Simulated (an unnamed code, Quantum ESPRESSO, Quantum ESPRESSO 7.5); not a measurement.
## Ballistic transmission: Li chain with one bond drawn out by 0.6 Å

Aim: the zero-bias transmission with pwcond for this junction: Li chain with one bond drawn out by 0.6 Å.

Program: Quantum ESPRESSO 7.5. Level of theory: plane-wave DFT, PBE, GBRV ultrasoft pseudopotentials (cross-check by the unnamed code with PAW datasets). Results are calculated unless marked as measured.

### Step 1. Starting point

The cell holds 10 atoms: 10 Li. Its edges and angles: a = 7.500 Å, b = 7.500 Å, c = 30.100 Å, α = 90.0°, β = 90.0°, γ = 90.0°. Regions: left lead, 5 atoms (5 Li); right lead, 5 atoms (5 Li). Vacuum lies along a and b. The structure is stacked along c, and the current runs across the ab planes.

### Step 2. Self-consistent run

One periodic cell holds a stretch of lead, the junction and more lead; the atoms stay as built.

The input, scf.in:

```
&control
  prefix = 'scf'
  outdir = './out'
  pseudo_dir = './pseudo'
  calculation = 'scf'
  tprnfor = .true.
/
&system
  ibrav = 0
  nat = 10
  ntyp = 1
  ecutwfc = 34
  ecutrho = 170
  occupations = 'smearing'
  smearing = 'mv'
  degauss = 0.01
/
&electrons
  conv_thr = 1e-07
  mixing_beta = 0.25
  electron_maxstep = 120
  mixing_mode = 'local-TF'
/
ATOMIC_SPECIES
  Li  6.9400  li_pbe_v1.4.uspp.F.UPF
CELL_PARAMETERS angstrom
  7.50000000000000 0.00000000000000 0.00000000000000
  0.00000000000000 7.50000000000000 0.00000000000000
  0.00000000000000 0.00000000000000 30.10000000000000
ATOMIC_POSITIONS crystal
  Li  0.500000000000 0.500000000000 0.000000000000
  Li  0.500000000000 0.500000000000 0.098006644518
  Li  0.500000000000 0.500000000000 0.196013289037
  Li  0.500000000000 0.500000000000 0.294019933555
  Li  0.500000000000 0.500000000000 0.392026578073
  Li  0.500000000000 0.500000000000 0.509966777409
  Li  0.500000000000 0.500000000000 0.607973421927
  Li  0.500000000000 0.500000000000 0.705980066445
  Li  0.500000000000 0.500000000000 0.803986710963
  Li  0.500000000000 0.500000000000 0.901993355482
K_POINTS automatic
  1 1 3 0 0 0
```

Started as:

```sh
OMP_NUM_THREADS=1 mpirun -n 2 pw.x -nk 1 -in scf.in > scf.out
```

Log:

```text
Program PWSCF v.7.5 starts
[citation notice left out]

     Parallel version (MPI & OpenMP), running on       2 processor cores
     Number of MPI processes:                 2
     Threads/MPI process:                     1

     MPI processes distributed on     1 nodes
[...]
Current dimensions of program PWSCF are:
     Max number of different atomic species (ntypx) = 10
     Max number of k-points (npk) =  40000
     Max angular momentum in pseudopotentials (lmaxx) =  4
     Message from routine setup:
     using ibrav=0 with symmetry is DISCOURAGED, use correct ibrav instead

     R & G space division:  proc/nbgrp/npool/nimage =       2
     Subspace diagonalization in iterative solution of the eigenvalue problem:
     a serial algorithm will be used

     Parallelization info
     --------------------
     sticks:   dense  smooth     PW     G-vecs:    dense   smooth      PW
     Min        1354    1088    276               213854   152986   19504
     Max        1355    1089    277               213875   152993   19515
     Sum        2709    2177    553               427729   305979   39019

     Using Slab Decomposition

     bravais-lattice index     =            0
     lattice parameter (alat)  =      14.1729  a.u.
     unit-cell volume          =   11425.7738 (a.u.)^3
     number of atoms/cell      =           10
     number of atomic types    =            1
     number of electrons       =        30.00
     number of Kohn-Sham states=           19
     kinetic-energy cutoff     =      34.0000  Ry
     charge density cutoff     =     170.0000  Ry
     scf convergence threshold =      1.0E-07
     mixing beta               =       0.2500
     number of iterations used =            8  local-TF  mixing
     Exchange-correlation=  SLA  PW   PBX  PBC
                           (   1   4   3   4   0   0   0)

     celldm(1)=  14.172946  celldm(2)=   0.000000  celldm(3)=   0.000000
     celldm(4)=   0.000000  celldm(5)=   0.000000  celldm(6)=   0.000000

     crystal axes: (cart. coord. in units of alat)
               a(1) = (   1.000000   0.000000   0.000000 )
               a(2) = (   0.000000   1.000000   0.000000 )
               a(3) = (   0.000000   0.000000   4.013333 )

     reciprocal axes: (cart. coord. in units 2 pi/alat)
               b(1) = (  1.000000  0.000000  0.000000 )
               b(2) = (  0.000000  1.000000  0.000000 )
               b(3) = (  0.000000  0.000000  0.249169 )

     PseudoPot. # 1 for Li read from file:
     ./pseudo/li_pbe_v1.4.uspp.F.UPF
     Pseudo is Ultrasoft, Zval =  3.0
     Generated by new atomic code, or converted to UPF format
     Using radial grid of  751 points,  5 beta functions with:
                l(1) =   0
                l(2) =   0
                l(3) =   0
                l(4) =   1
                l(5) =   1
     Q(r) pseudized with 10 coefficients,  rinner =    1.150   1.150   1.150

     atomic species   valence    mass     pseudopotential
     Li                3.00     6.94000     Li( 1.00)

      8 Sym. Ops. (no inversion) found

   Cartesian axes

     site n.     atom                  positions (alat units)
         1        Li     tau(   1) = (   0.5000000   0.5000000   0.0000000  )
         2        Li     tau(   2) = (   0.5000000   0.5000000   0.3933333  )
         3        Li     tau(   3) = (   0.5000000   0.5000000   0.7866667  )
         4        Li     tau(   4) = (   0.5000000   0.5000000   1.1800000  )
         5        Li     tau(   5) = (   0.5000000   0.5000000   1.5733333  )
         6        Li     tau(   6) = (   0.5000000   0.5000000   2.0466667  )
         7        Li     tau(   7) = (   0.5000000   0.5000000   2.4400000  )
         8        Li     tau(   8) = (   0.5000000   0.5000000   2.8333333  )
         9        Li     tau(   9) = (   0.5000000   0.5000000   3.2266667  )
        10        Li     tau(  10) = (   0.5000000   0.5000000   3.6200000  )

     number of k points=     2  Marzari-Vanderbilt smearing, width (Ry)=  0.0100
                       cart. coord. in units 2pi/alat
        k(    1) = (   0.0000000   0.0000000   0.0000000), wk =   0.6666667
        k(    2) = (   0.0000000   0.0000000   0.0830565), wk =   1.3333333

     Dense  grid:   427729 G-vectors     FFT dimensions: (  60,  60, 240)

     Smooth grid:   305979 G-vectors     FFT dimensions: (  54,  54, 216)

     Estimated max dynamical RAM per process >     424.16 MB

     Estimated total dynamical RAM >     848.33 MB

     Initial potential from superposition of free atoms

     starting charge      25.4926, renormalised to      30.0000

     negative rho (up, down):  7.723E-06 0.000E+00
     Starting wfcs are   50 randomized atomic wfcs

     total cpu time spent up to now is        3.2 secs

     per-process dynamical memory:   121.2 Mb

     Self-consistent Calculation

     iteration #  1     ecut=    34.00 Ry     beta= 0.25
     Davidson diagonalization with overlap
     ethr =  1.00E-02,  avg # of iterations =  2.0

     negative rho (up, down):  1.114E-03 0.000E+00

     total cpu time spent up to now is        8.3 secs

     total energy              =    -144.94089104 Ry
     estimated scf accuracy    <       1.81716050 Ry

     iteration #  2     ecut=    34.00 Ry     beta= 0.25
[...]
negative rho (up, down):  5.711E-02 0.000E+00

[...]
total energy              =    -143.99417259 Ry
     estimated scf accuracy    <       1.35103342 Ry

     iteration #  3     ecut=    34.00 Ry     beta= 0.25
[...]
negative rho (up, down):  5.987E-02 0.000E+00

[...]
total energy              =    -143.98080160 Ry
     estimated scf accuracy    <       0.15945702 Ry

     iteration #  4     ecut=    34.00 Ry     beta= 0.25
[...]
negative rho (up, down):  2.141E-02 0.000E+00

[...]
total energy              =    -143.99932526 Ry
     estimated scf accuracy    <       0.05765377 Ry

     iteration #  5     ecut=    34.00 Ry     beta= 0.25
[...]
negative rho (up, down):  1.343E-02 0.000E+00

[...]
total energy              =    -144.00124022 Ry
     estimated scf accuracy    <       0.00801243 Ry

     iteration #  6     ecut=    34.00 Ry     beta= 0.25
[...]
negative rho (up, down):  1.687E-03 0.000E+00

[...]
total energy              =    -144.00767263 Ry
     estimated scf accuracy    <       0.00168651 Ry

     iteration #  7     ecut=    34.00 Ry     beta= 0.25
[...]
total energy              =    -144.00642988 Ry
     estimated scf accuracy    <       0.00240509 Ry

     iteration #  8     ecut=    34.00 Ry     beta= 0.25
[...]
total energy              =    -144.00644998 Ry
     estimated scf accuracy    <       0.00034982 Ry

     iteration #  9     ecut=    34.00 Ry     beta= 0.25
[...]
total energy              =    -144.00641511 Ry
     estimated scf accuracy    <       0.00019525 Ry

     iteration # 10     ecut=    34.00 Ry     beta= 0.25
[...]
total energy              =    -144.00643574 Ry
     estimated scf accuracy    <       0.00005039 Ry

     iteration # 11     ecut=    34.00 Ry     beta= 0.25
[...]
total energy              =    -144.00645231 Ry
     estimated scf accuracy    <       0.00001770 Ry

     iteration # 12     ecut=    34.00 Ry     beta= 0.25
[...]
total energy              =    -144.00645261 Ry
     estimated scf accuracy    <       0.00001474 Ry

     iteration # 13     ecut=    34.00 Ry     beta= 0.25
[...]
total energy              =    -144.00645373 Ry
     estimated scf accuracy    <       0.00000543 Ry

     iteration # 14     ecut=    34.00 Ry     beta= 0.25
[...]
c_bands:  1 eigenvalues not converged
[...]
total energy              =    -144.00645397 Ry
     estimated scf accuracy    <       0.00000151 Ry

     iteration # 15     ecut=    34.00 Ry     beta= 0.25
[...]
total energy              =    -144.00645410 Ry
     estimated scf accuracy    <       0.00000027 Ry

     iteration # 16     ecut=    34.00 Ry     beta= 0.25
[...]
End of self-consistent calculation

          k = 0.0000 0.0000 0.0000 ( 38289 PWs)   bands (ev):

   -50.9775 -50.9769 -50.7874 -50.7872 -50.7806 -50.7773 -50.7740 -50.7731
   -50.7364 -50.7363  -3.5713  -3.4603  -3.4182  -3.0901  -3.0465  -2.5126
    -2.4668  -1.8105  -1.8001

          k = 0.0000 0.0000 0.0831 ( 38218 PWs)   bands (ev):

   -50.9775 -50.9769 -50.7874 -50.7872 -50.7806 -50.7773 -50.7740 -50.7730
   -50.7364 -50.7363  -3.5606  -3.5073  -3.3435  -3.2147  -2.8966  -2.7016
    -2.2639  -2.0301  -1.6050

     the Fermi energy is    -2.8038 ev

!    total energy              =    -144.00645432 Ry
     estimated scf accuracy    <       0.00000008 Ry
     smearing contrib. (-TS)   =       0.00042308 Ry
     internal energy E=F+TS    =    -144.00687739 Ry

     The total energy is F=E-TS. E is the sum of the following terms:
     one-electron contribution =    -155.40866035 Ry
     hartree contribution      =      60.12451941 Ry
     xc contribution           =     -32.66188859 Ry
     ewald contribution        =     -16.06084787 Ry

     convergence has been achieved in  16 iterations

     Forces acting on atoms (cartesian axes, Ry/au):

     atom    1 type  1   force =     0.00000000    0.00000000   -0.00050746
     atom    2 type  1   force =     0.00000000    0.00000000    0.00060239
     atom    3 type  1   force =     0.00000000    0.00000000   -0.00091259
     atom    4 type  1   force =     0.00000000    0.00000000    0.00182959
     atom    5 type  1   force =     0.00000000    0.00000000    0.00738612
     atom    6 type  1   force =     0.00000000    0.00000000   -0.00734676
     atom    7 type  1   force =     0.00000000    0.00000000   -0.00187557
     atom    8 type  1   force =     0.00000000    0.00000000    0.00093939
     atom    9 type  1   force =     0.00000000    0.00000000   -0.00062014
     atom   10 type  1   force =     0.00000000    0.00000000    0.00050502

     Total force =     0.010880     Total SCF correction =     0.000176

[...]
=------------------------------------------------------------------------------=
   JOB DONE.
=------------------------------------------------------------------------------=
```

Wall time 78 s (2 MPI ranks of Arm Neoverse N1, shared host); peak memory 0.86 GiB; 2.6 min of CPU time.

Read from the output:

```
free energy  : -1959.3076 eV
Fermi energy : -2.804 eV
```

The program's own clock; routines nest. Time by routine:

```
  routine  wall time (s)  calls
    PWSCF          77.27      1
electrons           73.1      1
  c_bands          30.91     16
  cegterg          29.89     32
    h_psi           26.6    121
     fftw           25.5   3676
 vloc_psi          22.75    121
  mix_rho          21.98     16
     ffts          13.77   1358
 sum_band          10.98     16
     newd           5.15     17
 v_of_rho           4.22     17
 init_run            3.1      1
   calbec           2.77    161
```

The run needed 16 iterations to bring the estimated error under 1e-07 Ry; the largest force on any atom, held or free, is 0.19 eV/Å.

(Continued in part 2 of 4.)

[Logs are printed without paths, hosts, clocks, repeated set-up lines and the standing remarks that a program may print on its own settings, such as how far it seeks lower states.]

[Hosts, paths, dates, database ids (printed as entryN), source tags and the programs' standing remarks are cut or masked in the printed files.]

[Maps of the electrostatic potential energy from the unnamed code leave out the sawtooth potential of an applied field or a dipole correction, so their vacuum need not be flat; planar profiles and work functions include it.]
